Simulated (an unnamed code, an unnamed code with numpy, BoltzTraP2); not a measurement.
# LaCuS2 (invented, alpha-NaFeO2 type): band edges, effective masses and transport, part 3 of 4

How do electrons and holes move in LaCuS2 (invented, alpha-NaFeO2 type)? Find the band edges, their curvature and the transport coefficients against doping.

unnamed code; DFT PBE, scalar-relativistic, plane waves, PAW.

So far. Step 6 (Band mesh and path): On this path the gap is indirect, 1.49 eV, with the valence top between T and H2 and the conduction bottom at F. The least direct gap is 1.78 eV. Step 9 (Curvature at the band edges): The refined gap is 1.487 eV, 66 meV under the value on the ground-state mesh, which misses an extremum. Spin–orbit coupling is left out, and with these heavy atoms it can move the edges and change the masses.

**10. Boltzmann transport at constant relaxation time**

The bands are interpolated by star functions and summed on a fine mesh. With rigid bands and one relaxation time τ, the Seebeck coefficient is free of τ and the conductivities scale with it.

This step: DFT PBE, scalar-relativistic, plane waves, PAW (unnamed code with numpy post-processing).

This step gave:

* hole density-of-states mass at 300 K: 4.5 m_e, all valleys
* electron density-of-states mass at 300 K: 2.45 m_e, all valleys; rough where light
* gap used: 1.487 eV

Rigid bands, constant relaxation time; rows that the mesh does not resolve are left out; y agrees with x. Transport, by row, the first 40 of 48 rows:

```
T (K)  doping (cm^-3, + holes)  mu - E_VBM (eV)  S x (uV/K)  S z (uV/K)  sigma/tau x (1/(Ω m s))  sigma/tau z (1/(Ω m s))  kappa_e/tau x (W/(m K s))  kappa_e/tau z (W/(m K s))  S² sigma/tau x (W/(m K² s))  S² sigma/tau z (W/(m K² s))  R_H, B along z (cm³/C)  Lorenz number (1e-8 V²/K²)  conductivity mass (m_e)  minority/majority carriers  mean S with tau ~ 1/DOS (uV/K)
  300                 -1.00e21            1.616       -93.8       -80.4                  2.13e19                  2.56e19                    1.58e14                    1.75e14                      1.88e11                      1.65e11                -0.00376                         2.4                     1.24                    1.70e-28                             -31
  300                 -3.00e20            1.542        -147      -139.9                  6.82e18                  8.76e18                    4.60e13                    5.43e13                      1.47e11                      1.71e11                  -0.016                        2.18                     1.13                    1.00e-26                           -91.1
  300                 -1.00e20            1.497      -223.9      -218.4                  2.33e18                  3.04e18                    1.45e13                    1.76e13                      1.17e11                      1.45e11                 -0.0508                        2.02                      1.1                    1.70e-25                          -168.2
  300                 -3.00e19             1.46      -321.1      -315.9                  7.06e17                  9.27e17                    4.25e12                    5.20e12                      7.27e10                      9.25e10                  -0.172                        1.95                     1.08                    2.40e-24                          -264.1
  300                 -1.00e19             1.43      -413.8      -408.7                  2.36e17                  3.10e17                    1.41e12                    1.72e12                      4.04e10                      5.19e10                  -0.518                        1.93                     1.08                    2.30e-23                          -356.4
  300                 -3.00e18            1.398      -516.9      -511.9                  7.08e16                  9.32e16                    4.20e11                    5.16e11                      1.89e10                      2.44e10                   -1.73                        1.93                     1.08                    2.60e-22                          -459.2
  300                 -1.00e18            1.369      -611.4      -606.3                  2.36e16                  3.11e16                    1.40e11                    1.72e11                       8.82e9                      1.14e10                   -5.19                        1.92                     1.08                    2.40e-21                          -553.7
  300                 -1.00e17             1.31      -809.7      -804.7                  2.36e15                  3.11e15                    1.40e10                    1.72e10                       1.55e9                       2.01e9                   -51.9                        1.92                     1.08                    2.40e-19                            -752
  300                  1.00e17           0.2012       908.3       906.5                  3.53e15                  2.82e15                    2.21e10                    1.74e10                       2.92e9                       2.31e9                    38.5                        2.08                    0.855                    2.40e-19                           816.3
  300                  1.00e18           0.1416         710       708.2                  3.53e16                  2.82e16                    2.21e11                    1.74e11                      1.78e10                      1.41e10                    3.85                        2.08                    0.855                    2.40e-21                           617.9
  300                  3.00e18           0.1132       615.4       613.6                  1.06e17                  8.44e16                    6.63e11                    5.22e11                      4.01e10                      3.18e10                    1.28                        2.08                    0.856                    2.60e-22                           523.4
  300                  1.00e19           0.0818       512.1       510.3                  3.53e17                  2.81e17                    2.21e12                    1.74e12                      9.26e10                      7.32e10                   0.385                        2.08                    0.856                    2.40e-23                           420.3
  300                  3.00e19           0.0528       418.6       416.8                  1.06e18                  8.41e17                    6.60e12                    5.20e12                      1.85e11                      1.46e11                   0.128                        2.08                    0.859                    2.60e-24                           327.5
  300                  1.00e20           0.0197       318.7         317                  3.49e18                  2.78e18                    2.18e13                    1.71e13                      3.55e11                      2.79e11                  0.0383                        2.07                    0.866                    2.10e-25                           229.8
  300                  3.00e20          -0.0139       233.5       231.9                  1.03e19                  8.15e18                    6.39e13                    5.01e13                      5.60e11                      4.38e11                  0.0127                        2.07                    0.884                    1.90e-26                           150.1
  300                  1.00e21          -0.0601       152.3       150.9                  3.25e19                  2.57e19                    2.01e14                    1.56e14                      7.54e11                      5.84e11                 0.00383                        2.05                    0.933                    9.80e-28                            81.6
  600                 -1.00e21            1.588      -165.8      -144.7                  2.07e19                  2.28e19                    2.56e14                    2.56e14                      5.70e11                      4.78e11                -0.00356                        1.99                     1.31                    4.40e-14                           -85.2
  600                 -3.00e20            1.499      -247.7      -228.3                  6.44e18                  7.56e18                    8.16e13                    8.31e13                      3.95e11                      3.94e11                 -0.0135                        2.01                     1.24                    8.30e-13                          -164.2
  600                 -1.00e20            1.433      -334.3      -315.9                  2.18e18                  2.60e18                    2.75e13                    2.81e13                      2.43e11                      2.60e11                 -0.0425                        1.99                     1.22                    9.00e-12                          -251.2
  600                 -3.00e19            1.367      -435.1        -417                  6.56e17                  7.90e17                    8.27e12                    8.48e12                      1.24e11                      1.37e11                  -0.144                        1.98                     1.21                    1.10e-10                          -352.1
  600                 -1.00e19            1.309      -528.8      -510.9                  2.19e17                  2.64e17                    2.76e12                    2.83e12                      6.12e10                      6.89e10                  -0.433                        1.98                      1.2                    9.80e-10                          -445.9
  600                 -3.00e18            1.247      -632.3      -614.4                  6.57e16                  7.93e16                    8.27e11                    8.50e11                      2.63e10                      2.99e10                   -1.45                        1.98                      1.2                     1.10e-8                          -549.4
  600                 -1.00e18             1.19      -726.9        -709                  2.19e16                  2.64e16                    2.76e11                    2.83e11                      1.16e10                      1.33e10                   -4.34                        1.98                      1.2                     9.80e-8                            -644
  600                 -1.00e17            1.071      -925.2      -907.3                  2.19e15                  2.64e15                    2.77e10                    2.84e10                       1.88e9                       2.18e9                   -43.4                        1.99                      1.2                     9.90e-6                          -842.3
  600                  1.00e17           0.4748        1016        1012                  2.86e15                  2.23e15                    2.71e10                    2.04e10                       2.96e9                       2.29e9                    39.6                        1.56                     1.06                     9.90e-6                           932.5
  600                  1.00e18           0.3557       817.8       814.1                  2.86e16                  2.23e16                    2.69e11                    2.03e11                      1.91e10                      1.48e10                    3.96                        1.55                     1.06                     9.90e-8                           734.2
  600                  3.00e18           0.2989       723.2       719.5                  8.59e16                  6.70e16                    8.08e11                    6.08e11                      4.49e10                      3.47e10                    1.32                        1.55                     1.06                     1.10e-8                           639.6
  600                  1.00e19           0.2365       619.5       615.8                  2.86e17                  2.23e17                    2.69e12                    2.03e12                      1.10e11                      8.46e10                   0.396                        1.55                     1.06                    9.80e-10                             536
  600                  3.00e19           0.1795       525.1       521.4                  8.57e17                  6.69e17                    8.06e12                    6.07e12                      2.36e11                      1.82e11                   0.132                        1.55                     1.06                    1.10e-10                           441.8
  600                  1.00e20           0.1163       422.1       418.4                  2.85e18                  2.22e18                    2.67e13                    2.01e13                      5.07e11                      3.88e11                  0.0396                        1.55                     1.07                    9.60e-12                           339.5
  600                  3.00e20            0.057       329.5       325.7                  8.44e18                  6.57e18                    7.91e13                    5.95e13                      9.16e11                      6.97e11                  0.0132                        1.55                     1.08                    1.00e-12                             249
  600                  1.00e21          -0.0135       231.9         228                  2.71e19                  2.10e19                    2.53e14                    1.89e14                      1.46e12                      1.09e12                 0.00395                        1.54                     1.12                    7.80e-14                           157.4
  900                 -1.00e21            1.545      -207.7      -187.2                  1.91e19                  1.96e19                    2.71e14                    2.66e14                      8.24e11                      6.87e11                -0.00339                        1.55                     1.46                     4.90e-9                          -128.6
  900                 -3.00e20            1.433      -302.6      -281.3                  5.92e18                  6.36e18                    8.71e13                    8.59e13                      5.42e11                      5.03e11                 -0.0122                        1.59                     1.39                     6.90e-8                          -218.3
  900                 -1.00e20            1.342      -394.1      -372.7                  1.99e18                  2.17e18                    2.97e13                    2.93e13                      3.10e11                      3.02e11                 -0.0375                         1.6                     1.37                     6.70e-7                          -308.6
  900                 -3.00e19            1.246      -496.6      -475.2                  6.00e17                  6.57e17                    8.99e12                    8.86e12                      1.48e11                      1.48e11                  -0.126                        1.61                     1.37                     7.70e-6                          -410.8
  900                 -1.00e19             1.16      -590.8      -569.4                  2.00e17                  2.20e17                    3.06e12                    3.00e12                      6.99e10                      7.12e10                  -0.379                        1.63                     1.36                     7.00e-5                          -504.9
  900                 -3.00e18            1.067      -692.6      -671.8                  6.02e16                  6.60e16                    1.11e12                    1.05e12                      2.89e10                      2.98e10                   -1.26                        1.95                     1.36                     7.80e-4                            -608
  900                 -1.00e18            0.982      -772.1      -755.8                  2.03e16                  2.23e16                    9.28e11                    7.66e11                      1.21e10                      1.27e10                   -3.68                        4.63                     1.35                      0.0069                          -698.3
  900                 -1.00e17            0.833      -388.9      -508.4                  4.06e15                  4.08e15                    3.19e12                    2.60e12                       6.14e8                       1.06e9                   -7.24                        81.7                        -                        0.32                          -687.3
```

Mean of the diagonal. The Seebeck coefficient by p-type doping:

```
p-type doping (cm^-3)  300 K (μV/K)  600 K (μV/K)  900 K (μV/K)
               1.0e17           908          1015           531
               1.0e18           709           817           849
               3.0e18           615           722           767
               1.0e19           512           618           665
               3.0e19           418           524           570
               1.0e20           318           421           467
               3.0e20           233           328           373
               1.0e21           152           231           271
```

The density of states has structure finer than the step of the table below, so its rows give means over 0.1 eV, whole bins alone (the curve runs from -1.5 to 2.98 eV). Peaks (eV: height): -1.34: 16.4, -1.24: 32.9, -0.34: 9.57, 2.60: 23.9, 2.80: 28.5, 2.88: 33.7, 2.96: 13.4.

The density of states by energy, zero at the valence-band maximum; means over each step:

```
energy (eV)  density of states (states/eV/cell)
       -1.4                                10.4
       -1.3                                14.3
       -1.2                                22.9
       -1.1                                9.91
       -1.0                               0.538
       -0.9                              0.0127
       -0.8                              0.0111
       -0.7                                1.34
       -0.6                                3.84
       -0.5                                6.30
       -0.4                                8.81
       -0.3                                9.19
       -0.2                                7.03
       -0.1                                3.09
        0.0                               0.395
        0.1                                   0
        0.2                                   0
        0.3                                   0
        0.4                                   0
        0.5                                   0
        0.6                                   0
        0.7                                   0
        0.8                                   0
        0.9                                   0
        1.0                                   0
        1.1                                   0
        1.2                                   0
        1.3                                   0
        1.4                                   0
        1.5                               0.234
        1.6                               0.932
        1.7                                2.02
        1.8                                3.16
        1.9                                4.57
        2.0                                3.76
        2.1                                4.20
        2.2                                5.89
        2.3                                7.42
        2.4                                5.16
        2.5                                8.19
        2.6                                19.3
        2.7                                16.0
        2.8                                22.4
        2.9                                20.1
```

Settings: bands on 18×18×18 points, 3247 star functions (5 a point), sums on 112×112×112; no shift of the gap.

The thermal density-of-states mass of electrons, 2.5 mₑ, agrees with 2.3 mₑ from the curvature and the valley count.

Wall times in the study that this comes from, which may hold more runs than are used here (unnamed code, PBE, LaCuS2, 4 atoms, cutoff 420 eV), all on 2 threads of Arm Neoverse V1, shared host:

| run | k-mesh | dense mesh | runs | wall time |
| --- | --- | --- | --- | --- |
| SCF | 6×6×6 | – | 1 | 2.9 s |
| cell relaxation | 6×6×6 | – | 1 | 22 s |
| cell relaxation | 9×9×9 | – | 2 | 21 to 27 s each |
| SCF, dense-mesh levels and bands, from a saved state | 9×9×9 | 18×18×18 | 1 | 30 s |
| SCF and states at listed k-points, from a saved state | 9×9×9 | – | 3 | 7 to 16 s each |

(Part 3 of 4 ends here.)

[Launcher and loader lines and one remark on files are left out of these logs.]

[Logs are printed without paths, hosts, clocks, repeated set-up lines and the standing remarks that a program may print on its own settings, such as how far it seeks lower states.]

[Hosts, paths, dates, database ids (printed as entryN), source tags and the programs' standing remarks are cut or masked in the printed files.]
